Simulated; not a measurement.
WSeS (2H monolayer), computed twice by G0W0.

The cell holds 3 atoms: 1 W, 1 S and 1 Se. Its edges and angles: a = 3.185 Å, b = 3.185 Å, c = 29.700 Å, α = 90.0°, β = 90.0°, γ = 120.0°. Vacuum lies along c.

```
W S Se
1.0
     3.18539    0.00000    0.00000
    -1.59269    2.75863    0.00000
     0.00000    0.00000   29.70000
W S Se
1 1 1
Direct
  0.33333 0.66667 0.50289
  0.66667 0.33333 0.55430
  0.66667 0.33333 0.44570
```

The structure was relaxed with LDA. The runs that relaxed it are not among those shown. Spin-orbit coupling is left out unless a run names it.

The first (start LDA, 6×6×1 mesh, 241 empty bands, screening to 55 eV, PAW set soft_1 files; 4 threads of Arm Neoverse V2, shared host) gave, on its mesh: starting gap 1.83 eV, G0W0 gap 2.49 eV, mean of 1 + 4πα/V (set by the cell height) 3.06, 53 s.

The second gave: starting gap 1.83 eV, G0W0 gap 2.43 eV, mean of 1 + 4πα/V (set by the cell height) 3.07, 16 s.

Question: What was changed in the input? Choose among start, files, mesh, bands and cutoff, frequency model or another key.

Changed: empty bands from 241 to 97 and screening cutoff (eV) from 55.0 to 30. The starting gap stayed, which rules out the functional and points to the GW step. Other changes could give like numbers; this is the one that was made.

Limits: not at the basis limit; coarse mesh for a sheet; no spin-orbit coupling.

[Paths, hosts, dates, memory and timing lines, banners, echoed tables and standing remarks are left out of the program output.]

[Logs are printed without paths, hosts, clocks, repeated set-up lines and the standing remarks that a program may print on its own settings, such as how far it seeks lower states.]

[Runs of the session that timed out or met a known fault of the program may be left out.]

[Cells called generated may have been cut or substituted from an entry of the Crystallography Open Database or the Materials Project.]

[Hosts, paths, dates, database ids (printed as entryN), source tags and the programs' standing remarks are cut or masked in the printed files.]
